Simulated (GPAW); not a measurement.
## A Nb chain with two Sn atoms in line: relaxation, then transmission at several levels

Aim: the conductance of a Nb chain with two Sn atoms in line after relaxation, and whether geometry, basis or functional moves it most.

Main program and level: GPAW 26.7.0; GPAW LCAO, PAW setups; relaxation of the junction within the symmetry of its start, lead ends held, in the first sound run; inputs show where later runs differ.

### Step 1. The structure

The cell holds 18 atoms: 16 Nb and 2 Sn. Cell: a = 9.000 Å, b = 9.000 Å, c = 43.035 Å, α = 90.0°, β = 90.0°, γ = 90.0°. Regions: left lead, 8 atoms (8 Nb); channel, 2 atoms (2 Sn); right lead, 8 atoms (8 Nb). Vacuum lies along a and b. The structure is stacked along c, and the current runs across the ab planes.

### Step 2. Relaxation

Transmission follows bond lengths closely, so the atoms between the held lead ends are relaxed first, within whatever symmetry the start has.

Input file run.py:

```python
import json
from ase import Atoms
from ase.constraints import FixAtoms
from ase.optimize import BFGS
from gpaw import GPAW, FermiDirac

device = Atoms(
    ['Nb', 'Nb', 'Nb', 'Nb', 'Nb', 'Nb', 'Nb', 'Nb', 'Sn', 'Sn', 'Nb', 'Nb', 'Nb', 'Nb', 'Nb', 'Nb', 'Nb', 'Nb'],
    positions=[
        [4.50000, 4.50000, 1.17500],
        [4.50000, 4.50000, 3.52500],
        [4.50000, 4.50000, 5.87500],
        [4.50000, 4.50000, 8.22500],
        [4.50000, 4.50000, 10.57500],
        [4.50000, 4.50000, 12.92500],
        [4.50000, 4.50000, 15.27500],
        [4.50000, 4.50000, 17.62500],
        [4.50000, 4.50000, 20.14260],
        [4.50000, 4.50000, 22.89260],
        [4.50000, 4.50000, 25.41020],
        [4.50000, 4.50000, 27.76020],
        [4.50000, 4.50000, 30.11020],
        [4.50000, 4.50000, 32.46020],
        [4.50000, 4.50000, 34.81020],
        [4.50000, 4.50000, 37.16020],
        [4.50000, 4.50000, 39.51020],
        [4.50000, 4.50000, 41.86020]],
    cell=[[9.0, 0.0, 0.0], [0.0, 9.0, 0.0], [0.0, 0.0, 43.0352]],
    pbc=True)

device.set_constraint(FixAtoms([0, 1, 2, 3, 4, 5, 6, 11, 12, 13, 14, 15, 16, 17]))
device.calc = GPAW(mode='lcao', basis='dzp', xc='PBE', h=0.18,
                   kpts={'size': (1, 1, 2), 'gamma': True},
                   symmetry={'tolerance': 1e-3, 'extra_ids': [1, 1, 1, 1, 1, 1, 1, 0, 0, 0, 0, 1, 1, 1, 1, 1, 1, 1]},
                   occupations=FermiDirac(0.1), maxiter=250,
                   mixer=dict(beta=0.1, nmaxold=8, weight=100.0),
                   convergence=dict(density=0.0001), txt='relax.txt')
path = []
opt = BFGS(device, maxstep=0.15)
opt.attach(lambda: path.append((device.get_potential_energy(), device.positions.tolist(), device.get_forces().tolist())))
relaxed = bool(opt.run(fmax=0.05, steps=50))
json.dump(dict(relaxed=relaxed, path=path, positions=device.positions.tolist(), moments=device.get_magnetic_moments().tolist(),
               forces=device.get_forces(apply_constraint=False).tolist()), open('result.json', 'w'))
```

The run is started by

```
> OMP_NUM_THREADS=1 OPENBLAS_NUM_THREADS=1 python run.py
```

The log of the run:

```text
Step          Energy          fmax
BFGS:    0      -92.008516        3.560014
BFGS:    1      -92.441294        2.566939
BFGS:    2      -92.833928        0.566797
BFGS:    3      -92.847078        0.474935
BFGS:    4      -92.859534        0.076155
BFGS:    5      -92.859798        0.060044
BFGS:    6      -92.856970        0.235580
BFGS:    7      -92.859716        0.047766
```

Run time: 25 min. Hardware: 1 thread of Arm Neoverse V1, shared host; peak memory 2.3 GiB.

The steps of the relaxation:

| step | energy less that of the first step (eV) | largest force (eV/Å) |
| --- | --- | --- |
| 1 | 0.0000 | 3.5600 |
| 2 | -0.4378 | 2.5669 |
| 3 | -0.8424 | 0.5668 |
| 4 | -0.8565 | 0.4749 |
| 5 | -0.8702 | 0.0762 |
| 6 | -0.8702 | 0.0600 |
| 7 | -0.8672 | 0.2356 |
| 8 | -0.8700 | 0.0478 |

The atoms that moved most (Å):

| atom | dx | dy | dz | length |
| --- | --- | --- | --- | --- |
| Nb8 | 0.000 | 0.000 | -0.190 | 0.190 |
| Nb11 | 0.000 | 0.000 | 0.190 | 0.190 |
| Sn9 | 0.000 | 0.000 | 0.063 | 0.063 |
| Sn10 | 0.000 | 0.000 | -0.063 | 0.063 |

The relaxation lowered the energy of the cell by 0.870 eV (energies extrapolated to zero smearing; the optimiser's log prints free energies). The largest force left on a free atom is 0.048 eV/Å.

### Step 3. GPAW, dzp

Localised orbitals split the wire into layers that couple to their neighbours alone, which is what the Green's function method needs; double zeta with polarisation is the usual level for numbers.

This step: GPAW LCAO, PAW setups; Landauer transmission from Green's functions with principal layers (ASE), zero bias (GPAW 26.7.0).

Input file run.py:

```python
import json
import numpy as np
from ase import Atoms
from ase.transport.calculators import TransportCalculator
from gpaw import GPAW, FermiDirac
from gpaw.lcao.tools import get_lcao_hamiltonian
from scipy.linalg import eigh

# The junction with lead layers at both ends, along the third cell vector
device = Atoms(
    ['Nb', 'Nb', 'Nb', 'Nb', 'Nb', 'Nb', 'Nb', 'Nb', 'Sn', 'Sn', 'Nb', 'Nb', 'Nb', 'Nb', 'Nb', 'Nb', 'Nb', 'Nb'],
    positions=[
        [4.50000, 4.50000, 1.17500],
        [4.50000, 4.50000, 3.52500],
        [4.50000, 4.50000, 5.87500],
        [4.50000, 4.50000, 8.22500],
        [4.50000, 4.50000, 10.57500],
        [4.50000, 4.50000, 12.92500],
        [4.50000, 4.50000, 15.27500],
        [4.50000, 4.50000, 17.43530],
        [4.50000, 4.50000, 20.20589],
        [4.50000, 4.50000, 22.82931],
        [4.50000, 4.50000, 25.59990],
        [4.50000, 4.50000, 27.76020],
        [4.50000, 4.50000, 30.11020],
        [4.50000, 4.50000, 32.46020],
        [4.50000, 4.50000, 34.81020],
        [4.50000, 4.50000, 37.16020],
        [4.50000, 4.50000, 39.51020],
        [4.50000, 4.50000, 41.86020]],
    cell=[[9.0, 0.0, 0.0], [0.0, 9.0, 0.0], [0.0, 0.0, 43.0352]],
    pbc=True)

# One principal layer of the lead: the first 5 atoms of the device
lead = Atoms(
    ['Nb', 'Nb', 'Nb', 'Nb', 'Nb'],
    positions=[
        [4.50000, 4.50000, 1.17500],
        [4.50000, 4.50000, 3.52500],
        [4.50000, 4.50000, 5.87500],
        [4.50000, 4.50000, 8.22500],
        [4.50000, 4.50000, 10.57500]],
    cell=[[9.0, 0.0, 0.0], [0.0, 9.0, 0.0], [0.0, 0.0, 11.75]],
    pbc=True)

settings = dict(mode='lcao', basis='dzp', xc='PBE', h=0.2,
                occupations=FermiDirac(0.1), maxiter=250,
                mixer=dict(beta=0.1, nmaxold=8, weight=100.0),
                convergence=dict(density=0.0001))
energies = np.arange(-2, 2 + 1e-9, 0.025)
eta = 0.0001
n1, n2 = 1, 1
# k and -k transmit alike, so half of the mesh across the current serves
mesh = [(i, j) for i in range(n1) for j in range(n2) if (i, j) <= (-i % n1, -j % n2)]
weights = np.array([1 if (i, j) == (-i % n1, -j % n2) else 2 for i, j in mesh]) / (n1 * n2)

# [... helper functions left out ...]
fermi_lead = ground_state(lead, (1, 1, 10), 'lead.txt')
fermi_device = ground_state(device, (1, 1, 2), 'device.txt')
# [... loop over the mesh left out, but for ...]
        # Shift the lead onto the potential of the device's first layer
        shift = ((H[:, 0, 0] - H0[:, 0, 0]) / S0[0, 0]).real.mean()
# [...]
kT = 8.617333e-5 * 300
bias = [0.1, 0.2, 0.5, 1.0, 1.5, 2.0]
# [... integrals and printing left out ...]
```

The log of the run:

```text
basis functions: device 510, principal layer 145
Fermi level: lead -2.3976 eV, device -2.4688 eV; lead shifted by 0.0048 eV
largest coupling past the next layer 3.08e-07 eV, largest misfit of the first layer 0.032 eV
  E-E_F (eV)   T (one spin)  [channel counts left out]
    -2.000    9.9439e-01
    -1.975    9.9142e-01
    -1.950    9.8801e-01
    -1.925    9.8419e-01
    -1.900    9.8000e-01
    -1.875    9.7547e-01
    -1.850    9.7064e-01
    -1.825    9.6552e-01
    -1.800    9.6017e-01
    -1.775    9.5461e-01
    -1.750    9.4888e-01
    -1.725    9.4302e-01
    -1.700    9.3708e-01
    -1.675    9.3110e-01
    -1.650    9.2514e-01
    -1.625    9.1925e-01
[...]
1.825    6.9024e-01
     1.850    6.9800e-01
     1.875    7.0585e-01
     1.900    7.1377e-01
     1.925    7.2175e-01
     1.950    7.2978e-01
     1.975    7.3786e-01
     2.000    7.4596e-01
conductance at 300 K: 1.1939 G0 a cell; thermopower 15.03 uV/K
current from the zero-bias T(E) at 0.1 V: 9.295 uA
current from the zero-bias T(E) at 0.2 V: 18.856 uA
current from the zero-bias T(E) at 0.5 V: 51.314 uA
current from the zero-bias T(E) at 1.0 V: 103.72 uA
current from the zero-bias T(E) at 1.5 V: 135.74 uA
current from the zero-bias T(E) at 2.0 V: 171.2 uA
```

Elapsed: 6 min, on 1 thread; peak memory 1.7 GiB.

Numbers from this step:

```
conductance                                    : 1.194 G₀
thermopower                                    : 15.03 μV/K
largest coupling past the next principal layer : 3.08e-7 eV
largest misfit of the first principal layer    : 0.03189 eV
shift that aligns the lead                     : 0.004836 eV
basis functions of the junction                : 510
basis functions of a principal layer           : 145
transmission at the Fermi level (one spin)     : 1.178
```

One spin. The transmission, zone mean by energy, zero at the Fermi level:

energy (eV), transmission, zone mean and a bar from the least value:
```
   -2.000       0.99 #########
   -1.900       0.98 ########
   -1.800       0.96 ########
   -1.700       0.94 ########
   -1.600       0.91 #######
   -1.500       0.89 #######
   -1.400       0.49 ##
   -1.300       0.43 #
   -1.200       0.43 #
   -1.100       0.41 
   -1.000       0.38 
   -0.900       0.41 
   -0.800       0.45 #
   -0.700       0.53 ##
   -0.600       0.69 ####
   -0.500       1.07 ##########
   -0.400       1.80 ####################
   -0.300       2.37 ############################
   -0.200       2.00 #######################
   -0.100       1.49 ################
    0.000       1.18 ###########
    0.100       1.00 #########
    0.200       0.90 #######
    0.300       0.86 #######
    0.400       0.85 ######
    0.500       0.87 #######
    0.600       0.91 #######
    0.700       1.01 #########
    0.800       1.17 ###########
    0.900       1.43 ###############
    1.000       1.82 ####################
    1.100       2.29 ###########################
    1.200       2.52 ##############################
    1.300       2.18 #########################
    1.400       1.61 #################
    1.500       1.20 ###########
    1.600       0.99 #########
    1.700       0.65 ####
    1.800       0.68 ####
    1.900       0.71 #####
    2.000       0.75 #####
```

Not self-consistent under bias; the bias window is split evenly. Table of current through one cell, from the zero-bias transmission by bias:

| bias (V) | current through one cell, from the zero-bias transmission (μA) |
| --- | --- |
| 0.100 | 9.29 |
| 0.200 | 18.9 |
| 0.500 | 51.3 |
| 1.000 | 104 |
| 1.500 | 136 |
| 2.000 | 171 |

Table of transmission of the three most open eigenchannels by energy, zero at the Fermi level:

| energy (eV) | channel 1 | channel 2 | channel 3 |
| --- | --- | --- | --- |
| -2.000 | 0.991 | 0.00154 | 0.00154 |
| -1.900 | 0.976 | 0.00178 | 0.00178 |
| -1.800 | 0.956 | 0.00212 | 0.00212 |
| -1.700 | 0.932 | 0.00259 | 0.00259 |
| -1.600 | 0.907 | 0.00320 | 0.00320 |
| -1.500 | 0.884 | 0.00399 | 0.00399 |
| -1.400 | 0.482 | 0.00505 | 0.00505 |
| -1.300 | 0.419 | 0.00652 | 0.00652 |
| -1.200 | 0.413 | 0.00869 | 0.00869 |
| -1.100 | 0.386 | 0.0121 | 0.0121 |
| -1.000 | 0.367 | 0.00845 | 0.00845 |
| -0.900 | 0.361 | 0.0269 | 0.0269 |
| -0.800 | 0.360 | 0.0449 | 0.0449 |
| -0.700 | 0.363 | 0.0810 | 0.0810 |
| -0.600 | 0.367 | 0.160 | 0.160 |
| -0.500 | 0.381 | 0.343 | 0.343 |
| -0.400 | 0.711 | 0.711 | 0.374 |
| -0.300 | 0.997 | 0.997 | 0.372 |
| -0.200 | 0.814 | 0.814 | 0.374 |
| -0.100 | 0.559 | 0.559 | 0.375 |
| 0.000 | 0.400 | 0.400 | 0.379 |
| 0.100 | 0.385 | 0.308 | 0.308 |
| 0.200 | 0.390 | 0.255 | 0.255 |
| 0.300 | 0.406 | 0.227 | 0.227 |
| 0.400 | 0.416 | 0.215 | 0.215 |
| 0.500 | 0.428 | 0.220 | 0.220 |
| 0.600 | 0.440 | 0.238 | 0.238 |
| 0.700 | 0.453 | 0.281 | 0.281 |
| 0.800 | 0.466 | 0.354 | 0.354 |
| 0.900 | 0.480 | 0.475 | 0.475 |
| 1.000 | 0.661 | 0.661 | 0.496 |
| 1.100 | 0.888 | 0.888 | 0.514 |
| 1.200 | 0.996 | 0.996 | 0.532 |
| 1.300 | 0.813 | 0.813 | 0.553 |
| 1.400 | 0.575 | 0.516 | 0.516 |
| 1.500 | 0.599 | 0.302 | 0.302 |
| 1.600 | 0.625 | 0.185 | 0.185 |
| 1.700 | 0.653 | 1.3e-6 | 3.7e-8 |
| 1.800 | 0.683 | 2.7e-6 | 3.9e-9 |
| 1.900 | 0.714 | 5.0e-6 | 1.4e-9 |
| 2.000 | 0.746 | 9.1e-6 | 3.3e-11 |

Couplings past the next layer reach 3.1e-7 eV, small enough to drop; the matrix elements of the cell's first layer differ from the bulk lead's by up to 0.032 eV. That layer keeps its own values in the calculation, and only beyond it is the lead taken as perfect. The Fermi levels of lead and junction count from different zeros of potential, one for each periodic cell; with both set to zero, the small remaining shift is what aligns them. By hand: G = 1.194 × 77.48 μS = 92.5 μS, a resistance of 10.8 kΩ; at 0.1 V a linear junction would pass 9.25 μA, and the integral over the bias window gives 9.29 μA. Mott's formula, S = -(π²/3)(k_B²T/e) d ln T/dE, has the prefactor 7.33 μV/K·eV at 300 K; T = 1.241 at -0.025 eV and 1.124 at 0.025 eV give a slope of -1.99 per eV and S = 14.6 μV/K, beside 15.0 μV/K from the thermal integral, which interpolates the same grid.

### Step 4. Single-zeta polarised basis

The second zeta is dropped, the polarisation orbitals stay.

Changes to run.py since step 3:

```diff
@@ -45,3 +45,3 @@
 
-settings = dict(mode='lcao', basis='dzp', xc='PBE', h=0.2,
+settings = dict(mode='lcao', basis='szp(dzp)', xc='PBE', h=0.2,
                 occupations=FermiDirac(0.1), maxiter=250,
```

The log of the run:

```text
basis functions: device 284, principal layer 80
Fermi level: lead -2.5972 eV, device -2.6927 eV; lead shifted by 0.0011 eV
largest coupling past the next layer 3.00e-07 eV, largest misfit of the first layer 0.027 eV
  E-E_F (eV)   T (one spin)  [channel counts left out]
    -2.000    1.0015e+00
    -1.975    1.0018e+00
    -1.950    1.0018e+00
    -1.925    1.0015e+00
    -1.900    1.0008e+00
    -1.875    9.9981e-01
    -1.850    9.9852e-01
    -1.825    9.9693e-01
    -1.800    9.9506e-01
    -1.775    9.9291e-01
    -1.750    9.9049e-01
    -1.725    9.8781e-01
    -1.700    9.8488e-01
    -1.675    9.8171e-01
    -1.650    9.7832e-01
    -1.625    9.7471e-01
[...]
1.825    1.0157e+00
     1.850    1.0041e+00
     1.875    1.0016e+00
     1.900    1.0035e+00
     1.925    6.9947e-01
     1.950    7.0730e-01
     1.975    7.1528e-01
     2.000    7.2339e-01
conductance at 300 K: 1.2741 G0 a cell; thermopower 17.15 uV/K
current from the zero-bias T(E) at 0.1 V: 9.9268 uA
current from the zero-bias T(E) at 0.2 V: 20.179 uA
current from the zero-bias T(E) at 0.5 V: 54.794 uA
current from the zero-bias T(E) at 1.0 V: 103.64 uA
current from the zero-bias T(E) at 1.5 V: 133.92 uA
current from the zero-bias T(E) at 2.0 V: 167.6 uA
```

Wall time 3.6 min (1 thread); peak memory 1.6 GiB.

Numbers from this step:

```yaml
conductance: 1.274 G₀
thermopower: 17.15 μV/K
largest_coupling_past_the_next_principal_layer: 3.00e-7 eV
largest_misfit_of_the_first_principal_layer: 0.02671 eV
shift_that_aligns_the_lead: 0.001131 eV
basis_functions_of_the_junction: 284
basis_functions_of_a_principal_layer: 80
transmission_at_the_fermi_level_one_spin: 1.255
```

One spin. Table of transmission, zone mean by energy, zero at the Fermi level:

| energy (eV) | transmission, zone mean |
| --- | --- |
| -2.000 | 1.00 |
| -1.800 | 0.995 |
| -1.600 | 0.971 |
| -1.400 | 0.930 |
| -1.200 | 0.485 |
| -1.000 | 0.415 |
| -0.800 | 0.439 |
| -0.600 | 0.604 |
| -0.400 | 1.46 |
| -0.250 | 2.38 |
| -0.200 | 2.21 |
| 0.000 | 1.25 |
| 0.200 | 0.926 |
| 0.400 | 0.855 |
| 0.600 | 0.918 |
| 0.800 | 1.13 |
| 1.000 | 1.63 |
| 1.200 | 2.43 |
| 1.275 | 2.55 |
| 1.400 | 2.18 |
| 1.600 | 1.36 |
| 1.800 | 1.03 |
| 2.000 | 0.723 |

Not self-consistent under bias; the bias window is split evenly. Table of current through one cell, from the zero-bias transmission by bias:

| bias (V) | current through one cell, from the zero-bias transmission (μA) |
| --- | --- |
| 0.100 | 9.93 |
| 0.200 | 20.2 |
| 0.500 | 54.8 |
| 1.000 | 104 |
| 1.500 | 134 |
| 2.000 | 168 |

The transmission of the three most open eigenchannels by energy, zero at the Fermi level:

| energy (eV) | channel 1 | channel 2 | channel 3 |
| --- | --- | --- | --- |
| -2.000 | 0.999 | 0.00150 | 0.00150 |
| -1.900 | 0.997 | 0.00167 | 0.00167 |
| -1.800 | 0.991 | 0.00194 | 0.00194 |
| -1.700 | 0.980 | 0.00233 | 0.00233 |
| -1.600 | 0.965 | 0.00285 | 0.00285 |
| -1.500 | 0.946 | 0.00352 | 0.00352 |
| -1.400 | 0.922 | 0.00441 | 0.00441 |
| -1.300 | 0.780 | 0.00565 | 0.00565 |
| -1.200 | 0.470 | 0.00744 | 0.00744 |
| -1.100 | 0.409 | 0.0102 | 0.0102 |
| -1.000 | 0.386 | 0.0147 | 0.0147 |
| -0.900 | 0.374 | 0.0224 | 0.0224 |
| -0.800 | 0.366 | 0.0363 | 0.0363 |
| -0.700 | 0.361 | 0.0634 | 0.0634 |
| -0.600 | 0.363 | 0.121 | 0.121 |
| -0.500 | 0.369 | 0.250 | 0.250 |
| -0.400 | 0.542 | 0.542 | 0.377 |
| -0.300 | 0.941 | 0.941 | 0.384 |
| -0.200 | 0.910 | 0.910 | 0.388 |
| -0.100 | 0.626 | 0.626 | 0.391 |
| 0.000 | 0.431 | 0.431 | 0.392 |
| 0.100 | 0.395 | 0.323 | 0.323 |
| 0.200 | 0.400 | 0.263 | 0.263 |
| 0.300 | 0.408 | 0.231 | 0.231 |
| 0.400 | 0.419 | 0.218 | 0.218 |
| 0.500 | 0.432 | 0.220 | 0.220 |
| 0.600 | 0.446 | 0.236 | 0.236 |
| 0.700 | 0.461 | 0.270 | 0.270 |
| 0.800 | 0.476 | 0.329 | 0.329 |
| 0.900 | 0.491 | 0.422 | 0.422 |
| 1.000 | 0.563 | 0.563 | 0.507 |
| 1.100 | 0.756 | 0.756 | 0.523 |
| 1.200 | 0.946 | 0.946 | 0.539 |
| 1.300 | 0.984 | 0.984 | 0.556 |
| 1.400 | 0.804 | 0.804 | 0.573 |
| 1.500 | 0.593 | 0.560 | 0.560 |
| 1.600 | 0.613 | 0.374 | 0.374 |
| 1.700 | 0.637 | 0.256 | 0.256 |
| 1.800 | 0.663 | 0.185 | 0.185 |
| 1.900 | 0.692 | 0.156 | 0.156 |
| 2.000 | 0.723 | 6.0e-6 | 3.8e-10 |

The conductance, 1.27 G₀, lies 6.7 % above that of the dzp run.

### Step 5. GPAW, sz: basis = "sz(dzp)"

The minimal basis is the cheapest rung: no second zeta and no polarisation.

Changes to run.py since step 4:

```diff
@@ -45,3 +45,3 @@
 
-settings = dict(mode='lcao', basis='szp(dzp)', xc='PBE', h=0.2,
+settings = dict(mode='lcao', basis='sz(dzp)', xc='PBE', h=0.2,
                 occupations=FermiDirac(0.1), maxiter=250,
```

The log of the run:

```text
basis functions: device 226, principal layer 65
Fermi level: lead -2.6646 eV, device -2.7480 eV; lead shifted by -0.0024 eV
largest coupling past the next layer 2.93e-07 eV, largest misfit of the first layer 0.026 eV
  E-E_F (eV)   T (one spin)  [channel counts left out]
    -2.000    1.0009e+00
    -1.975    9.9973e-01
    -1.950    9.9811e-01
[...]
1.975    9.6191e-01
     2.000    9.4437e-01
conductance at 300 K: 1.2761 G0 a cell; thermopower 16.05 uV/K
current from the zero-bias T(E) at 0.1 V: 9.9354 uA
current from the zero-bias T(E) at 0.2 V: 20.155 uA
current from the zero-bias T(E) at 0.5 V: 54.427 uA
current from the zero-bias T(E) at 1.0 V: 105.51 uA
current from the zero-bias T(E) at 1.5 V: 136.21 uA
current from the zero-bias T(E) at 2.0 V: 167.65 uA
```

Run time: 2.7 min. Hardware: 1 thread; peak memory 1.5 GiB.

This step gave:

```yaml
conductance: 1.276 G₀
largest_coupling_past_the_next_principal_layer: 2.93e-7 eV
largest_misfit_of_the_first_principal_layer: 0.02561 eV
shift_that_aligns_the_lead: -0.002436 eV
basis_functions_of_the_junction: 226
basis_functions_of_a_principal_layer: 65
transmission_at_the_fermi_level_one_spin: 1.259
```

One spin. Transmission, zone mean against energy, zero at the Fermi level:

| energy (eV) | transmission, zone mean |
| --- | --- |
| -2.000 | 1.00 |
| -1.900 | 0.994 |
| -1.800 | 0.980 |
| -1.700 | 0.961 |
| -1.600 | 0.936 |
| -1.500 | 0.907 |
| -1.400 | 0.871 |
| -1.300 | 0.792 |
| -1.200 | 0.433 |
| -1.100 | 0.401 |
| -1.000 | 0.394 |
| -0.900 | 0.407 |
| -0.800 | 0.439 |
| -0.700 | 0.506 |
| -0.600 | 0.653 |
| -0.500 | 0.982 |
| -0.400 | 1.65 |
| -0.300 | 2.33 |
| -0.275 | 2.37 |
| -0.200 | 2.14 |
| -0.100 | 1.62 |
| 0.000 | 1.26 |
| 0.100 | 1.05 |
| 0.200 | 0.937 |
| 0.300 | 0.877 |
| 0.400 | 0.855 |
| 0.500 | 0.863 |
| 0.600 | 0.898 |
| 0.700 | 0.963 |
| 0.800 | 1.07 |
| 0.900 | 1.22 |
| 1.000 | 1.45 |
| 1.100 | 1.77 |
| 1.200 | 2.16 |
| 1.300 | 2.48 |
| 1.350 | 2.53 |
| 1.400 | 2.47 |
| 1.500 | 2.11 |
| 1.600 | 1.67 |
| 1.700 | 1.34 |
| 1.800 | 1.14 |
| 1.900 | 1.03 |
| 2.000 | 0.944 |

The conductance, 1.28 G₀, lies 6.9 % above that of the dzp run.

[end of part 1 of 2]

[Logs are printed without paths, hosts, clocks, repeated set-up lines and the standing remarks that a program may print on its own settings, such as how far it seeks lower states.]

[Hosts, paths, dates, database ids (printed as entryN), source tags and the programs' standing remarks are cut or masked in the printed files.]
